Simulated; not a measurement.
## How the conductance of TiC/MgO/NbB2 changes with thickness

Aim: the conductance of TiC/MgO/NbB2 junctions as the barrier thickens. The lower electrode is TiC rock salt(111), the upper one NbB2 AlB2(0001); the barrier is MgO rock salt(111) (Mg and Mg faces). In the first transport cell, after relaxation, the nearest pair of electrode and barrier is Ti–Mg at 3.23 Å, at a slant, at the lower face and Nb–Mg at 3.15 Å, at a slant, at the upper one. All share a net of side 3.062 Å, which strains the lower electrode by +0.0 %, the upper one by -1.5 % and the barrier by +1.9 %, against typed lattice constants near PBE's. The first steps treat the bulk electrodes alone.

Method: PBE DFT, plane waves, PAW files, in the first sound run; inputs show where later runs differ.

Most raw output is cut from this account.

## 1. Starting point

The structure is cubic, space group Fm-3m (No. 225). The conventional cell has a = 4.330 Å, b = 4.330 Å, c = 4.330 Å, α = 90.00°, β = 90.00°, γ = 90.00°. Nearest to Ti lie 6 C at 2.17 Å. Nearest to C lie 6 Ti at 2.17 Å. Farther neighbours are not listed.

## 2. Layer spacing of the electrode, 6 atoms, electrode TiC rock salt(111)

The electrode is held to the junction's net and relaxed along the normal; its spacing is used for the ideal lead layers.

The input, input.yaml:

```yaml
crystal:
  lattice:
    - [3.062, 0.0, 0.0]
    - [-1.531, 2.6517697864, 0.0]
    - [0.0, 0.0, 7.4993896798]
  atoms:
    - { symbol: Ti, position: [0.0, 0.0, 0.0] }
    - { symbol: C, position: [0.3333333333, 0.6666666667, 0.1666666667] }
    - { symbol: Ti, position: [0.6666666667, 0.3333333333, 0.3333333333] }
    - { symbol: C, position: [0.0, 0.0, 0.5] }
    - { symbol: Ti, position: [0.3333333333, 0.6666666667, 0.6666666667] }
    - { symbol: C, position: [0.6666666667, 0.3333333333, 0.8333333333] }
kpoints:
  mp_grid: { grid: [12, 12, 4] }
scf:
  occupations: { method: fermi_dirac, width: 0.1 }
  max_iter: 150
hamiltonian:
  xc: pbe
relax:
  f_tol: 0.01
  max_steps: 40
  cell: { fix: [a, b, angles] }
```

On the command line:

```console
> dft run input.yaml --threads 4 --pin off --max-ram 18432MiB --backend cpu --events-out ev --progress --plain --runs-dir out
```

Run time: 5.8 s. Hardware: 4 threads of Arm Neoverse V2, shared host; peak memory 0.42 GiB.

Relaxation path:

```
step  energy less that of the first step (eV)  largest force component (eV/Å)  pressure (GPa)  volume (Å³)
   1                                   0.0000                          0.0000            0.52        60.89
   2                                   0.0000                          0.0000            0.15        60.98
   3                                   0.0000                          0.0000            0.23        60.96
  4*                                  -0.0001                          0.0000            0.23        60.96
```

Relaxation steps marked * repeat the geometry before them on a plane-wave basis chosen anew for their cell, so energy and pressure can jump there.

The run keeps the 36 symmetry operations that it works with, so distortions that break them were not tested.

| cell as run | before | after | change |
| --- | --- | --- | --- |
| a (Å) | 3.062 | 3.062 | +0.0 % |
| b (Å) | 3.062 | 3.062 | +0.0 % |
| c (Å) | 7.499 | 7.508 | +0.1 % |
| volume (Å³/atom) | 10.15 | 10.16 | +0.1 % |

Final coordinates:

```xyz
6
Lattice="3.0620 0.0000 0.0000 -1.5310 2.6518 0.0000 0.0000 0.0000 7.5081" Properties=species:S:1:pos:R:3 pbc="T T T"
Ti    0.0000    0.0000    0.0000
C     0.0000    1.7678    1.2513
Ti    1.5310    0.8839    2.5027
C     0.0000    0.0000    3.7540
Ti    0.0000    1.7678    5.0054
C     1.5310    0.8839    6.2567
```

This step gave:

| Quantity | Value |
| --- | --- |
| free energy | -8256.8310 eV |
| Fermi energy | 14.70 eV |
| pressure | 0.2322 GPa |

The cell grew by 0.1 % in volume.

## 3. The strained electrode, 3 atoms, electrode NbB2 AlB2(0001)

System of this step: NbB2. It takes space group P6/mmm (No. 191, hexagonal). The conventional cell has a = 3.062 Å, b = 3.062 Å, c = 3.356 Å, α = 90.00°, β = 90.00°, γ = 120.00°. Nb has 12 B at 2.44 Å nearest. Nearest to B lie 3 B at 1.77 Å and 6 Nb at 2.44 Å. Farther neighbours are not listed.

input.yaml, the sections that differ from step 2:

```yaml
crystal:
  lattice:
    - [3.062, 0.0, 0.0]
    - [-1.531, 2.6517697864, 0.0]
    - [0.0, 0.0, 3.3558688103]
  atoms:
    - { symbol: Nb, position: [0.0, 0.0, 0.0] }
    - { symbol: B, position: [0.3333333333, 0.6666666667, 0.5] }
    - { symbol: B, position: [0.6666666667, 0.3333333333, 0.5] }
kpoints:
  mp_grid: { grid: [12, 12, 9] }
# scf, hamiltonian, relax: as in step 2
```

Wall time 2.8 s (4 threads); peak memory 0.33 GiB.

Step by step:

```
step  energy less that of the first step (eV)  largest force component (eV/Å)  pressure (GPa)  volume (Å³)
   1                                   0.0000                          0.0000            7.13        27.25
   2                                  -0.0010                          0.0000            5.13        27.44
   3                                  -0.0011                          0.0000            5.39        27.42
  4*                                  -0.0013                          0.0000            5.40        27.42
```

Relaxation steps marked * repeat the geometry before them on a plane-wave basis chosen anew for their cell, so energy and pressure can jump there.

Forces are held to the 24 operations that the run works with; a distortion that breaks them can't arise in this run.

```csv
"conventional cell, symmetrised",before,after,change
a (Å),3.062,3.062,+0.0 %
b (Å),3.062,3.062,+0.0 %
c (Å),3.356,3.376,+0.6 %
volume (Å³/atom),9.08,9.14,+0.6 %
```

The relaxed structure:

```xyz
3
Lattice="3.0620 0.0000 0.0000 -1.5310 2.6518 0.0000 0.0000 0.0000 3.3765" Properties=species:S:1:pos:R:3 pbc="T T T"
Nb    0.0000    0.0000    0.0000
B     0.0000    1.7678    1.6882
B     1.5310    0.8839    1.6882
```

This step gave:

```
free energy  : -4866.3040 eV
Fermi energy : 18.60 eV
pressure     : 5.396 GPa
```

## 4. Relaxing the interfaces

System of this step: TiC/MgO/NbB2. The cell holds 17 atoms: 2 C, 2 Ti, 4 Mg, 3 O, 2 Nb and 4 B. Its edges and angles: a = 3.062 Å, b = 3.062 Å, c = 37.092 Å, α = 90.0°, β = 90.0°, γ = 120.0°. Vacuum lies along c.

The starting distances are typed guesses, too rough for a quantity that is exponential in distance. A short slab in vacuum serves: only the barrier and the layers next to it are taken over, and later cells can add or drop layers in the barrier's middle. The dipole correction removes the field that unlike faces would set up across the vacuum.

The input, input.yaml:

```yaml
crystal:
  lattice:
    - [3.062, 0.0, 0.0]
    - [-1.531, 2.6517697864, 0.0]
    - [0.0, 0.0, 37.0915025433]
  atoms:
    - { symbol: C, position: [0.0, 0.0, 0.2156828236] }
    - { symbol: Ti, position: [0.33333333, 0.66666667, 0.2493805224] }
    - { symbol: C, position: [0.66666667, 0.33333333, 0.2830782212] }
    - { symbol: Ti, position: [0.0, 0.0, 0.3167759199] }
    - { symbol: Mg, position: [0.33333333, 0.66666667, 0.3841137863] }
    - { symbol: O, position: [0.66666667, 0.33333333, 0.4167530265] }
    - { symbol: Mg, position: [0.0, 0.0, 0.4493922667] }
    - { symbol: O, position: [0.33333333, 0.66666667, 0.4820315069] }
    - { symbol: Mg, position: [0.66666667, 0.33333333, 0.5146707472] }
    - { symbol: O, position: [0.0, 0.0, 0.5473099874] }
    - { symbol: Mg, position: [0.33333333, 0.66666667, 0.5799492276] }
    - { symbol: Nb, position: [0.66666667, 0.33333333, 0.648604065] }
    - { symbol: B, position: [0.0, 0.0, 0.6938417688] }
    - { symbol: B, position: [0.33333333, 0.66666667, 0.6938417688] }
    - { symbol: Nb, position: [0.66666667, 0.33333333, 0.7390794726] }
    - { symbol: B, position: [0.0, 0.0, 0.7843171764] }
    - { symbol: B, position: [0.33333333, 0.66666667, 0.7843171764] }
kpoints:
  mp_grid: { grid: [8, 8, 1] }
scf:
  occupations: { method: fermi_dirac, width: 0.1 }
  max_iter: 150
hamiltonian:
  xc: pbe
efield:
  axis: 3
  dipole_correction: true
relax:
  f_tol: 0.04
  max_steps: 60
output:
  forces: true
```

Run time: 39 s. Hardware: 4 threads; peak memory 0.93 GiB; 2.5 min of CPU time.

This run has no spin polarisation, although Ti can carry a moment.

Step by step:

| step | energy less that of the first step (eV) | largest force component (eV/Å) |
| --- | --- | --- |
| 1 | 0.0000 | 1.9260 |
| 2 | -0.2873 | 1.5477 |
| 3 | -0.3916 | 1.1492 |
| 4 | -0.4734 | 0.5168 |
| 5 | -0.4913 | 0.5364 |
| 6 | -0.5134 | 0.1810 |
| 7 | -0.5155 | 0.0125 |
| 8 | -0.5155 | 0.0124 |

Forces are held to the 6 operations that the run works with; a distortion that breaks them can't arise in this run.

The atoms that moved most (Å):

| atom | dx | dy | dz | length |
| --- | --- | --- | --- | --- |
| Ti4 | 0.000 | 0.000 | -0.261 | 0.261 |
| Ti2 | 0.000 | 0.000 | -0.236 | 0.236 |
| Nb12 | 0.000 | 0.000 | 0.143 | 0.143 |
| C1 | 0.000 | 0.000 | 0.123 | 0.123 |
| Mg11 | 0.000 | 0.000 | 0.080 | 0.080 |
| Mg5 | 0.000 | 0.000 | -0.053 | 0.053 |
| B14 | 0.000 | 0.000 | 0.040 | 0.040 |
| B13 | 0.000 | 0.000 | 0.038 | 0.038 |

This step gave:

- free energy: -24636.0554 eV
- Fermi energy: 5.126 eV
- work function, upper face: 6.227 eV
- work function, lower face: 6.690 eV
- dipole moment: 0.02079 e·Å
- dipole field: 0.01249 V/Å

The largest force component on a free atom ends at 0.012 eV/Å. The work functions of the outer faces are 6.69 and 6.23 eV.

## 5. T(E) of the junction

This step: PBE DFT, plane waves, PAW files; ballistic transmission by layer matching between semi-infinite leads.

System of this step: TiC/MgO/NbB2. The cell holds 44 atoms: 8 Ti, 7 C, 4 Mg, 3 O, 8 Nb and 14 B. Cell: a = 3.062 Å, b = 3.062 Å, c = 67.458 Å, α = 90.0°, β = 90.0°, γ = 120.0°. Regions: left electrode, 15 atoms (8 Ti and 7 C); barrier, 7 atoms (4 Mg and 3 O); right electrode, 22 atoms (8 Nb and 14 B). Vacuum lies along c.

The relaxed core is set between ideal electrode layers (this cell holds 7 atomic planes between the electrodes; where that differs from the relaxed slab, whole periods were copied in or cut out without a new relaxation), which the solver continues as semi-infinite leads. A wide energy window on a coarse mesh (12×12) shows where the Fermi level lies against the barrier's bands; the projected density of states shows how far the metals' states reach in.

The input, input.yaml:

```yaml
crystal:
  lattice:
    - [3.062, 0.0, 0.0]
    - [-1.531, 2.6517697864, 0.0]
    - [0.0, 0.0, 67.4576695466]
  atoms:
    - { symbol: Ti, position: [0.33333333, 0.66666667, 0.103768779] }
    - { symbol: C, position: [0.66666667, 0.33333333, 0.1223189245] }
    - { symbol: Ti, position: [0.0, 0.0, 0.1408690701] }
    - { symbol: C, position: [0.33333333, 0.66666667, 0.1594192157] }
    - { symbol: Ti, position: [0.66666667, 0.33333333, 0.1779693612] }
    - { symbol: C, position: [0.0, 0.0, 0.1965195068] }
    - { symbol: Ti, position: [0.33333333, 0.66666667, 0.2150696524] }
    - { symbol: C, position: [0.66666667, 0.33333333, 0.233619798] }
[... 32 atom lines left out ...]
    - { symbol: Nb, position: [0.66666667, 0.33333333, 0.8461780013] }
    - { symbol: B, position: [0.0, 0.0, 0.8712046112] }
    - { symbol: B, position: [0.33333333, 0.66666667, 0.8712046112] }
    - { symbol: Nb, position: [0.66666667, 0.33333333, 0.896231221] }
kpoints:
  mp_grid: { grid: [12, 12, 1] }
scf:
  occupations: { method: fermi_dirac, width: 0.1 }
  max_iter: 150
hamiltonian:
  xc: pbe
output:
  transmission:
    kmesh: [12, 12]
    e_range: [-4, 2]
    de: 0.1
    leads: [[6, 8], [32, 35]]
  dos: { projected: true, e_range: [-6, 5], de: 0.05 }
  write_potential: true
  write_density: true
  volumetric_format: npy
  elf: true
```

Elapsed: 3.2 min, on 4 threads; peak memory 4 GiB; 12 min of CPU time.

This step gave:

| Item | Value |
| --- | --- |
| free energy | -69785.2853 eV |
| Fermi energy | 11.99 eV |
| level to which the leads are filled | 0 eV from the Fermi level |
| transmission at the Fermi level (a spin, zone mean) | 1.33e-5 |
| channels of the lower lead | 0.2917 |
| channels of the upper lead | 1.410 |
| potential step in the lower lead | 15 meV |
| potential step in the upper lead | 5.3 meV |

One spin. Transmission, zone mean against energy, zero at the Fermi level:

energy (eV), log10 transmission, zone mean and a bar from the least value:
```
    -4.00       -2.1 #########################
    -3.80       -2.1 #########################
    -3.70       -3.3 #################
    -3.40       -3.3 ################
    -3.10       -2.9 ####################
    -2.90       -2.1 #########################
    -2.70       -1.4 ##############################
    -2.60       -1.4 ##############################
    -2.30       -3.4 ################
    -2.00       -4.8 ######
    -1.70       -5.4 ##
    -1.40       -5.6 
    -1.10       -5.6 
    -0.90       -5.6 
    -0.60       -5.4 #
    -0.30       -4.6 #######
     0.00       -4.9 #####
     0.30       -3.9 ############
     0.60       -3.4 ################
     0.90       -3.6 ##############
     1.10       -3.6 ###############
     1.40       -3.3 ################
     1.60       -2.1 #########################
     1.70       -2.8 #####################
     1.80       -2.3 ########################
     2.00       -3.6 ###############
```

One spin. Table of open channels, zone mean by energy, zero at the Fermi level:

```
energy (eV)  lower lead  upper lead
      -4.00        1.07       0.979
      -3.80        1.11       0.993
      -3.70        1.03       0.951
      -3.50       0.944       0.993
      -3.40       0.861           1
      -3.20       0.632       0.938
      -3.00        1.01       0.646
      -2.90        1.26       0.604
      -2.70        1.35       0.646
      -2.50        1.73       0.646
      -2.40        2.02       0.521
      -2.20        2.10       0.271
      -2.10        1.98       0.229
      -1.90        1.85       0.271
      -1.70        1.52       0.340
      -1.60        1.48       0.340
      -1.40        1.42       0.312
      -1.20        1.17       0.688
      -1.10        1.04       0.618
      -0.90       0.875       0.743
      -0.80       0.875       0.743
      -0.60       0.667       0.993
      -0.40         0.5        1.16
      -0.30         0.5        1.24
      -0.10       0.333        1.24
       0.00       0.292        1.41
       0.10       0.333        1.40
       0.20       0.458        1.47
       0.40       0.458        1.74
       0.50       0.542        1.83
       0.70       0.583        2.08
       0.90       0.854        2.03
       1.00       0.938        1.91
       1.20        1.05        1.91
       1.40        1.01        1.74
       1.50       0.965        1.83
       1.70        1.26        1.51
       1.80        1.35        1.35
       2.00        1.31        1.20
```

Transmission over k1 and k2. At 0.0000 eV from the Fermi level.

Ten even steps from '0' (0.00 × 1e-4) to '9' (2.98 × 1e-4):
```
000000000000
000000000000
000000000000
000000000000
000009900000
000009090000
000000990000
000000000000
000000000000
000000000000
000000000000
000000000000
```
Columns: k1 (b1) from -0.5 to 0.417; rows upwards: k2 (b2) from -0.5 to 0.417.

Open channels of the lower lead over k1 and k2. At 0.0000 eV from the Fermi level.

Ten even steps from '0' (0.00) to '9' (3.00):
```
030000300000
003000300000
000300300000
000000000000
000009900000
333309990333
000000990000
000000000000
000000300300
000000300030
000000300003
300000300000
```
Columns: k1 (b1) from -0.5 to 0.417; rows upwards: k2 (b2) from -0.5 to 0.417.

Open channels of the upper lead over k1 and k2. At 0.0000 eV from the Fermi level.

Ten even steps from '_' (0.00) to '@' (5.00):
```
::__::====::__::::::::::
::::__==::==__::::::__::
====================::::
::==::==**::**==::==::::
::::====::****::====::::
______==****@@****==____
::::::====::****::====::
::::::==::==**::**==::==
==::::==================
::::__::::::__==::==__::
::::::::::::__::====::__
__::::==::::__::::==::::
```
Columns: k1 (b1) from -0.5 to 0.417; rows upwards: k2 (b2) from -0.5 to 0.417.

Projected DOS an atom over height of the atomic layer and energy from the Fermi level. Layers: Ti C Ti C Ti C Ti C Ti C Ti C Ti C Ti Mg O Mg O Mg O Mg Nb B2 Nb B2 Nb B2 Nb B2 Nb B2 Nb B2 Nb B2 Nb; projections on atoms miss part of the total, and the computed bands can run out at the top of the range; a column is the mean of 3 neighbouring layers, the last of those left over.

Values in states/eV, 22 rows by 13 columns, each cell a mean:
```
1.65 0.64 1.19 0.57 1.29 0.07 0.05 0.37 1.03 0.66 1.07 0.64 0.90
1.13 0.47 0.76 0.59 0.75 0.04 0.03 0.32 0.77 0.58 0.88 0.39 0.85
1.28 0.46 0.66 0.52 0.49 0.03 0.02 0.27 0.72 0.42 0.76 0.44 1.34
0.72 0.31 0.48 0.27 0.36 0.01 0.01 0.33 0.86 0.50 0.84 0.52 1.98
0.51 0.24 0.39 0.18 0.52 0.01 0.00 0.31 0.73 0.40 0.64 0.49 1.49
0.34 0.13 0.20 0.17 1.05 0.06 0.01 0.32 0.67 0.48 0.74 0.37 1.11
1.22 0.18 0.16 0.20 0.66 0.02 0.02 0.77 0.56 0.40 0.65 0.37 1.56
1.13 0.24 0.20 0.21 0.36 0.01 0.01 0.54 0.44 0.26 0.47 0.30 1.93
0.20 0.17 0.18 0.17 0.45 0.10 0.01 0.27 0.37 0.26 0.41 0.20 1.64
0.22 0.32 0.33 0.33 0.34 0.10 0.02 0.53 0.25 0.18 0.29 0.17 1.61
0.35 0.52 0.57 0.47 0.32 0.08 0.02 0.39 0.16 0.08 0.14 0.07 0.35
0.54 0.74 0.66 0.75 0.41 0.09 0.03 0.29 0.15 0.06 0.11 0.08 0.30
0.86 1.18 1.18 1.21 0.53 0.10 0.05 0.34 0.21 0.11 0.19 0.14 0.58
1.13 1.32 1.23 1.18 0.78 0.06 0.11 0.46 0.32 0.17 0.26 0.23 0.86
0.89 0.84 0.80 0.99 1.61 0.03 0.02 0.36 0.48 0.28 0.42 0.35 0.89
0.50 0.51 0.42 0.52 0.65 0.02 0.09 0.34 0.60 0.40 0.56 0.40 0.50
0.61 0.63 0.52 0.63 0.64 0.23 0.77 0.33 0.74 0.58 0.77 0.62 0.42
0.53 0.54 0.48 0.50 0.44 0.77 2.07 0.27 0.61 0.56 0.65 0.49 0.32
0.37 0.33 0.32 0.32 0.56 0.70 1.45 0.42 0.92 0.78 0.87 0.80 0.51
0.18 0.18 0.17 0.21 0.36 0.64 1.10 0.29 0.65 0.64 0.74 0.62 0.28
0.09 0.12 0.10 0.13 0.16 0.47 0.52 0.25 0.45 0.44 0.45 0.44 0.17
0.01 0.02 0.03 0.04 0.05 0.42 0.59 0.28 0.44 0.41 0.42 0.44 0.18
```
Columns: height of the atomic layer (Å) from 8.25 to 60.5 (not evenly spaced); rows upwards: energy from the Fermi level (eV) from -6 to 2.75.

Valence density in the ca plane at fractional y = 0.333, with atoms of C and Ti and O and Mg and Nb within 0.2 Å of it. It is the smooth field of the valence electrons, not physical close to the nuclei.

Ten steps, logarithmic in the rise over the least value, from '0' (0 e/Å³) to '9' (22 e/Å³), each cell a mean:
```
23321000000221010000000134432111134432111124
46642000003785000000000256653111256653111246
57752000004997100000001356664111256664101256
46642000002774000000000256653111256653111246
23321000110111010000000124432111124432111123
00000001211000121100000011112222211111222211
00000011221001222100000001112232211111232211
01100001111000111000000011212222112211222211
```
Columns run along c (16.0 Å, from fractional 0.41 to 0.65 of the cell), rows up along a (3.1 Å). Atoms in or near the plane, at fractional coordinates: O at (0.42, 0.67), Mg at (0.47, 0.67), Nb at (0.55, 0.67), Nb at (0.60, 0.67), Nb at (0.65, 0.67).

Electrostatic potential energy in the ca plane at fractional y = 0.333, with atoms of C and Ti and O and Mg and Nb within 0.2 Å of it. With pseudopotentials it is smooth inside the atoms' cores, unlike the true potential.

Ten even steps from '0' (-36 eV) to '9' (14 eV), each cell a mean:
```
45799998987788999999999878999999865789999999
22489999950169999999997214999998500279999999
11379999830049999999996002899998300068999999
22589999961279999999998325999998610379999999
55799988888888999999889889989999876789998899
89999877789877789998888999888999999999988889
99998876789876789998778998878899999999987789
88999887889877789998888999888999988999988889
```
Columns run along c (16.0 Å, from fractional 0.29 to 0.53 of the cell; values clipped at the 3rd and 97th percentile), rows up along a (3.1 Å). Atoms in or near the plane, at fractional coordinates: C at (0.34, 0.67), O at (0.42, 0.67), Mg at (0.47, 0.67).

ELF in the ca plane at fractional y = 0.333, with atoms of C and Ti and O and Mg and Nb within 0.2 Å of it. It is the smooth field of the valence electrons, not physical close to the nuclei.

Ten even steps from '0' (0.00) to '9' (0.78), each cell a mean:
```
00000000000124553212489984114532453245312599
00000000000124565445896698422215757312225996
00000000000124566557982289522116406411236971
00000000000124565435897797323314767313224897
00000000000123443212479973114642343256311489
00000000000123442122125521125886213787321135
00000000000123432233112211225898425898422112
00000000000123442112136631124885212687311146
```
Columns run along c (16.0 Å, from fractional 0.00 to 0.24 of the cell), rows up along a (3.1 Å). Atoms in or near the plane, at fractional coordinates: C at (0.12, 0.67), Ti at (0.18, 0.67), C at (0.23, 0.67).

At the Fermi level the transmission is 1.3e-5, as a zone mean for one spin on this coarse mesh. At the Fermi level the layers of this cell's barrier hold from 0.0014 to 0.090 states an eV and atom. In the worse lead the potential repeats within 15 meV, which the program lets pass.

[end of part 1 of 3]

[Logs are printed without paths, hosts, clocks, repeated set-up lines and the standing remarks that a program may print on its own settings, such as how far it seeks lower states.]

[Hosts, paths, dates, database ids (printed as entryN), source tags and the programs' standing remarks are cut or masked in the printed files.]
